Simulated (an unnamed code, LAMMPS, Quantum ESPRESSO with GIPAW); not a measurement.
# P8Zn4O24: from melt to NMR spectrum, part 2 of 3

LAMMPS, the unnamed code and Quantum ESPRESSO with GIPAW; PBE.

So far: Melt and quench; Relaxation by DFT.

### 3. Electric field gradients

Nuclei with spin above ½ feel the field gradient, which sets the width and offset of their lines. It is a ground-state property, so one SCF run gives it.

This step: DFT, PBE, plane waves, default PAW files, scalar-relativistic, field gradients, on the relaxed atoms.

input.yaml

```yaml
crystal:
  lattice:
    - [7.65323135, 0.0, 0.0]
    - [0.0, 7.65323135, 0.0]
    - [0.0, 0.0, 7.65323135]
  atoms:
    - { symbol: P, position: [0.24433408, 0.7920943, 0.55007651] }
    - { symbol: P, position: [0.42245018, 0.6802029, 0.90663207] }
[... 28 atom lines left out ...]
    - { symbol: O, position: [0.55515714, 0.1630229, 0.90133266] }
    - { symbol: O, position: [0.7895796, 0.03352456, 0.54900429] }
    - { symbol: O, position: [0.04856854, 0.30387011, 0.01222568] }
    - { symbol: O, position: [0.06028485, 0.86357659, 0.61831211] }
    - { symbol: O, position: [0.75224254, 0.72665114, 0.68249986] }
    - { symbol: O, position: [0.86375674, 0.76898907, 0.371809] }
  symmetry: { detect: false }
kpoints:
  mp_grid: { grid: [2, 2, 2] }
scf:
  occupations: { method: fixed }
hamiltonian:
  xc: pbe
  pseudopotentials: { kind: paw, frozen_core: stored }
output:
  forces: true
  stress: true
  efg: { quadrupole_moments_barn: { Zn: 0.122, O: -0.02558 } }
```

On the command line:

```
dft run input.yaml --threads 2 --pin off --max-ram 5120MiB --backend cpu --events-out ev --progress --plain --runs-dir out
```

Log:

```text
[... set-up, SCF cycles and energies left out ...]
--- PAW observables at the nuclei: V_zz in 10²¹ V/m², potentials from the cell's mean, atoms counted from 1 ---
  atom   1  P  V_zz =    -7.164313   η = 0.7955   by run symmetry: not_imposed
            electrostatic potential = -1487.297749 V   contact ρ = none
  atom   2  P  V_zz =    -5.388065   η = 0.5292   by run symmetry: not_imposed
            electrostatic potential = -1486.068813 V   contact ρ = none
  atom   3  P  V_zz =    -9.223177   η = 0.3674   by run symmetry: not_imposed
            electrostatic potential = -1487.312666 V   contact ρ = none
  atom   4  P  V_zz =    -7.836986   η = 0.9369   by run symmetry: not_imposed
            electrostatic potential = -1487.962118 V   contact ρ = none
  atom   5  P  V_zz =    -6.749448   η = 0.7774   by run symmetry: not_imposed
            electrostatic potential = -1488.358571 V   contact ρ = none
  atom   6  P  V_zz =    -5.729266   η = 0.3124   by run symmetry: not_imposed
            electrostatic potential = -1486.232792 V   contact ρ = none
  atom   7  P  V_zz =    +6.837707   η = 0.3441   by run symmetry: not_imposed
            electrostatic potential = -1488.648633 V   contact ρ = none
  atom   8  P  V_zz =    +6.520275   η = 0.2899   by run symmetry: not_imposed
            electrostatic potential = -1488.941797 V   contact ρ = none
  atom   9  Zn V_zz =    +5.386209   η = 0.9373   by run symmetry: not_imposed   C_q = +15.8890 MHz
            electrostatic potential = -3940.633062 V   contact ρ = none
  atom  10  Zn V_zz =    +6.764707   η = 0.1647   by run symmetry: not_imposed   C_q = +19.9555 MHz
            electrostatic potential = -3940.213064 V   contact ρ = none
  atom  11  Zn V_zz =    +8.473053   η = 0.6891   by run symmetry: not_imposed   C_q = +24.9951 MHz
            electrostatic potential = -3941.041006 V   contact ρ = none
  atom  12  Zn V_zz =    +7.171034   η = 0.8257   by run symmetry: not_imposed   C_q = +21.1542 MHz
            electrostatic potential = -3940.601036 V   contact ρ = none
  atom  13  O  V_zz =   +17.328145   η = 0.1259   by run symmetry: not_imposed   C_q = -10.7178 MHz
            electrostatic potential = -618.116464 V   contact ρ = none
  atom  14  O  V_zz =   +18.126151   η = 0.0403   by run symmetry: not_imposed   C_q = -11.2114 MHz
            electrostatic potential = -617.641053 V   contact ρ = none
  atom  15  O  V_zz =   +12.360333   η = 0.1121   by run symmetry: not_imposed   C_q = -7.6451 MHz
            electrostatic potential = -619.965528 V   contact ρ = none
  atom  16  O  V_zz =   +17.975825   η = 0.1741   by run symmetry: not_imposed   C_q = -11.1184 MHz
            electrostatic potential = -618.169239 V   contact ρ = none
  atom  17  O  V_zz =   +11.145094   η = 0.1166   by run symmetry: not_imposed   C_q = -6.8935 MHz
            electrostatic potential = -619.932874 V   contact ρ = none
  atom  18  O  V_zz =   +11.699875   η = 0.3160   by run symmetry: not_imposed   C_q = -7.2366 MHz
            electrostatic potential = -620.686151 V   contact ρ = none
  atom  19  O  V_zz =   +10.138600   η = 0.7570   by run symmetry: not_imposed   C_q = -6.2709 MHz
            electrostatic potential = -619.677559 V   contact ρ = none
  atom  20  O  V_zz =   +12.105634   η = 0.1369   by run symmetry: not_imposed   C_q = -7.4876 MHz
            electrostatic potential = -620.734440 V   contact ρ = none
  atom  21  O  V_zz =   +11.012886   η = 0.2305   by run symmetry: not_imposed   C_q = -6.8117 MHz
            electrostatic potential = -619.507901 V   contact ρ = none
  atom  22  O  V_zz =   +12.262900   η = 0.2611   by run symmetry: not_imposed   C_q = -7.5849 MHz
            electrostatic potential = -620.259614 V   contact ρ = none
  atom  23  O  V_zz =    +9.767887   η = 0.4023   by run symmetry: not_imposed   C_q = -6.0416 MHz
            electrostatic potential = -620.750772 V   contact ρ = none
  atom  24  O  V_zz =   +10.224027   η = 0.3756   by run symmetry: not_imposed   C_q = -6.3238 MHz
            electrostatic potential = -620.325593 V   contact ρ = none
  atom  25  O  V_zz =   +12.075200   η = 0.1373   by run symmetry: not_imposed   C_q = -7.4688 MHz
[...]
atom  26  O  V_zz =   +10.494648   η = 0.1018   by run symmetry: not_imposed   C_q = -6.4912 MHz
[...]
atom  27  O  V_zz =   +10.881109   η = 0.3138   by run symmetry: not_imposed   C_q = -6.7302 MHz
[...]
atom  28  O  V_zz =   +10.598816   η = 0.3561   by run symmetry: not_imposed   C_q = -6.5556 MHz
[...]
atom  29  O  V_zz =   +16.820352   η = 0.0772   by run symmetry: not_imposed   C_q = -10.4038 MHz
            electrostatic potential = -618.359976 V   contact ρ = none
  atom  30  O  V_zz =    +9.947465   η = 0.6296   by run symmetry: not_imposed   C_q = -6.1527 MHz
            electrostatic potential = -620.240353 V   contact ρ = none
  atom  31  O  V_zz =   +16.309672   η = 0.2072   by run symmetry: not_imposed   C_q = -10.0879 MHz
            electrostatic potential = -618.111683 V   contact ρ = none
  atom  32  O  V_zz =    +9.645974   η = 0.9010   by run symmetry: not_imposed   C_q = -5.9662 MHz
            electrostatic potential = -619.702013 V   contact ρ = none
  atom  33  O  V_zz =   +15.429722   η = 0.2399   by run symmetry: not_imposed   C_q = -9.5436 MHz
            electrostatic potential = -619.195873 V   contact ρ = none
  atom  34  O  V_zz =   +15.386247   η = 0.3597   by run symmetry: not_imposed   C_q = -9.5167 MHz
            electrostatic potential = -618.623523 V   contact ρ = none
  atom  35  O  V_zz =    +8.138055   η = 0.2725   by run symmetry: not_imposed   C_q = -5.0336 MHz
            electrostatic potential = -621.375391 V   contact ρ = none
  atom  36  O  V_zz =   +13.307223   η = 0.3766   by run symmetry: not_imposed   C_q = -8.2308 MHz
            electrostatic potential = -619.405662 V   contact ρ = none
```

Run time: 20 s. Hardware: 2 threads of Intel Xeon at 2.30GHz, shared host; peak memory 1.2 GiB.

The largest coupling is 25.0 MHz, on Zn11 (Zn[4]).

### 4. The SCF step for GIPAW

gipaw.x reads the ground state of pw.x, so the SCF is repeated there with files that carry the core reconstruction and a tight threshold. One k-point at (¼, ¼, ¼) stands for the zone, which converges faster than Γ at the same cost.

A patched development version of Quantum ESPRESSO. The PAW files were made with ld1.x from the pslibrary 1.0.0 recipes, with GIPAW reconstruction switched on.

scf.in

```
&control
  calculation = 'scf'
  prefix = 'x'
  outdir = './tmp/'
  pseudo_dir = './'
/
&system
  ibrav = 0
  nat = 36
  ntyp = 3
  ecutwfc = 50
  ecutrho = 330
  nbnd = 116
  nosym = .true.
/
&electrons
  conv_thr = 1.0d-09
  mixing_beta = 0.7
  electron_maxstep = 100
/
ATOMIC_SPECIES
  P 30.974 P.pbe-n-kjpaw_psl.1.0.0-gipaw.UPF
  Zn 65.380 Zn.pbe-dn-kjpaw_psl.1.0.0-gipaw.UPF
  O 15.999 O.pbe-n-kjpaw_psl.1.0.0-gipaw.UPF
CELL_PARAMETERS angstrom
  7.65323135 0.00000000 0.00000000
  0.00000000 7.65323135 0.00000000
  0.00000000 0.00000000 7.65323135
ATOMIC_POSITIONS crystal
  P 0.24433408 0.79209430 0.55007651
  P 0.42245018 0.68020290 0.90663207
  P 0.65203626 0.00590148 0.01491701
  P 0.01323847 0.38196681 0.82613770
  P 0.85215341 0.84055085 0.56455959
  P 0.60379400 0.32707754 0.78385138
  P 0.15588219 0.15399415 0.12552610
  P 0.78431496 0.58867751 0.28362431
  Zn 0.35786366 0.50007267 0.26679781
  Zn 0.55037750 0.08353981 0.44495579
  Zn 0.96811264 0.23048721 0.46870851
  Zn 0.01631075 0.78676966 0.99411824
  O 0.34748703 0.74246359 0.72999652
  O 0.51728534 0.49672054 0.87158118
  O 0.61428999 0.04365713 0.20128372
  O 0.55109234 0.82768535 0.95922746
  O 0.22163936 0.62858324 0.44456450
  O 0.58566901 0.60424568 0.28777995
  O 0.29285158 0.64662208 0.04922107
  O 0.84701168 0.43320294 0.38775713
  O 0.53431803 0.30089359 0.60316244
  O 0.31351539 0.25981492 0.19599881
  O 0.03212651 0.09938752 0.27078269
  O 0.83458310 0.98486496 0.95080698
  O 0.34381344 0.94435037 0.47741831
  O 0.05145955 0.57235620 0.81755034
  O 0.19463993 -0.00312779 0.00925160
  O 0.86162948 0.61179192 0.10207651
  O 0.80006482 0.35549194 0.80744839
  O 0.09117092 0.26828055 0.68445778
  O 0.55515714 0.16302290 0.90133266
  O 0.78957960 0.03352456 0.54900429
  O 0.04856854 0.30387011 0.01222568
  O 0.06028485 0.86357659 0.61831211
  O 0.75224254 0.72665114 0.68249986
  O 0.86375674 0.76898907 0.37180900
K_POINTS crystal
  1
  0.25 0.25 0.25 1
```

On the command line:

```
mpirun -np 4 pw.x -in scf.in > scf.out
```

Log:

```text
WARNING: with nosym the typed k points are used as they stand, and they do not fill a uniform mesh. If they are an irreducible set, use K_POINTS automatic, or type the whole mesh

     bravais-lattice index     =            0
     lattice parameter (alat)  =      14.4625  a.u.
     unit-cell volume          =    3025.0400 (a.u.)^3
     number of atoms/cell      =           36
     number of atomic types    =            3
     number of electrons       =       232.00
     number of Kohn-Sham states=          116
     kinetic-energy cutoff     =      50.0000  Ry
     charge density cutoff     =     330.0000  Ry
     scf convergence threshold =      1.0E-09
     mixing beta               =       0.7000
     number of iterations used =            8  plain     mixing
     Exchange-correlation= SLA-PW-PBX-PBC
                           (   1   4   3   4   0   0   0)
[...]
P                 5.00    30.97400     P ( 1.00)
     Zn               12.00    65.38000     Zn( 1.00)
     O                 6.00    15.99900     O ( 1.00)

     No symmetry found
[...]
number of k points=     1
[...]
Dense  grid:   306427 G-vectors     FFT dimensions: (  90,  90,  90)

     Smooth grid:   144397 G-vectors     FFT dimensions: (  72,  72,  72)

     Check: negative core charge=   -0.000004

     Initial potential from superposition of free atoms

     starting charge     231.9838, renormalised to     232.0000
     Starting wfcs are  164 randomized atomic wfcs

     Self-consistent Calculation

     iteration #  1     ecut=    50.00 Ry     beta= 0.70
     Davidson diagonalization with overlap
     ethr =  1.00E-02,  avg # of iterations =  2.0

     total energy              =   -2412.10728285 Ry
     estimated scf accuracy    <      11.34409880 Ry

     iteration #  2     ecut=    50.00 Ry     beta= 0.70
     Davidson diagonalization with overlap
     ethr =  4.89E-03,  avg # of iterations =  6.0

     total energy              =   -2419.60246169 Ry
     estimated scf accuracy    <       6.18390395 Ry

     iteration #  3     ecut=    50.00 Ry     beta= 0.70
     Davidson diagonalization with overlap
     ethr =  2.67E-03,  avg # of iterations =  2.0

     total energy              =   -2419.42355264 Ry
     estimated scf accuracy    <       1.66393264 Ry

     iteration #  4     ecut=    50.00 Ry     beta= 0.70
     Davidson diagonalization with overlap
     ethr =  7.17E-04,  avg # of iterations =  6.0

     total energy              =   -2420.48115464 Ry
     estimated scf accuracy    <       0.24946031 Ry

     iteration #  5     ecut=    50.00 Ry     beta= 0.70
     Davidson diagonalization with overlap
     ethr =  1.08E-04,  avg # of iterations =  6.0

     total energy              =   -2420.63778311 Ry
     estimated scf accuracy    <       0.27816432 Ry

     iteration #  6     ecut=    50.00 Ry     beta= 0.70
     Davidson diagonalization with overlap
     ethr =  1.08E-04,  avg # of iterations =  2.0

     total energy              =   -2420.53900435 Ry
     estimated scf accuracy    <       0.21393799 Ry

[...]
total energy              =   -2420.60174456 Ry
[...]
iteration # 35     ecut=    50.00 Ry     beta= 0.70
     Davidson diagonalization with overlap
     ethr =  4.82E-12,  avg # of iterations =  4.0

     total energy              =   -2420.60174456 Ry
     estimated scf accuracy    <          9.3E-09 Ry

     iteration # 36     ecut=    50.00 Ry     beta= 0.70
     Davidson diagonalization with overlap
     ethr =  4.03E-12,  avg # of iterations =  2.0

     total energy              =   -2420.60174456 Ry
     estimated scf accuracy    <          5.2E-09 Ry

     iteration # 37     ecut=    50.00 Ry     beta= 0.70
     Davidson diagonalization with overlap
     ethr =  2.23E-12,  avg # of iterations =  4.0

     End of self-consistent calculation
     [one-electron energies left out]

!    total energy              =   -2420.60174456 Ry
     total all-electron energy =    -23455.822879 Ry
     estimated scf accuracy    <          4.5E-10 Ry

     The total energy is the sum of the following terms:
     one-electron contribution =    -747.75843529 Ry
     hartree contribution      =     542.26250175 Ry
     xc contribution           =    -406.50231054 Ry
     ewald contribution        =    -861.38575791 Ry
     one-center paw contrib.   =    -947.21774258 Ry

     convergence has been achieved in  37 iterations
[...]
JOB DONE.
```

Hardware: 4 MPI ranks of Arm Neoverse V2, shared host.

[end of part 2 of 3]

[Banner, clock, file and message-heading lines were taken out of the pw.x and gipaw.x logs.]

[Logs are printed without paths, hosts, clocks, repeated set-up lines and the standing remarks that a program may print on its own settings, such as how far it seeks lower states.]

[Hosts, paths, dates, database ids (printed as entryN), source tags and the programs' standing remarks are cut or masked in the printed files.]

[Where a shifted k mesh is named, it is that of the shielding runs; field gradients and relaxations by the unnamed code can have run on the unshifted mesh.]

[This study's Quantum ESPRESSO runs used a patched development version (8.0dev).]
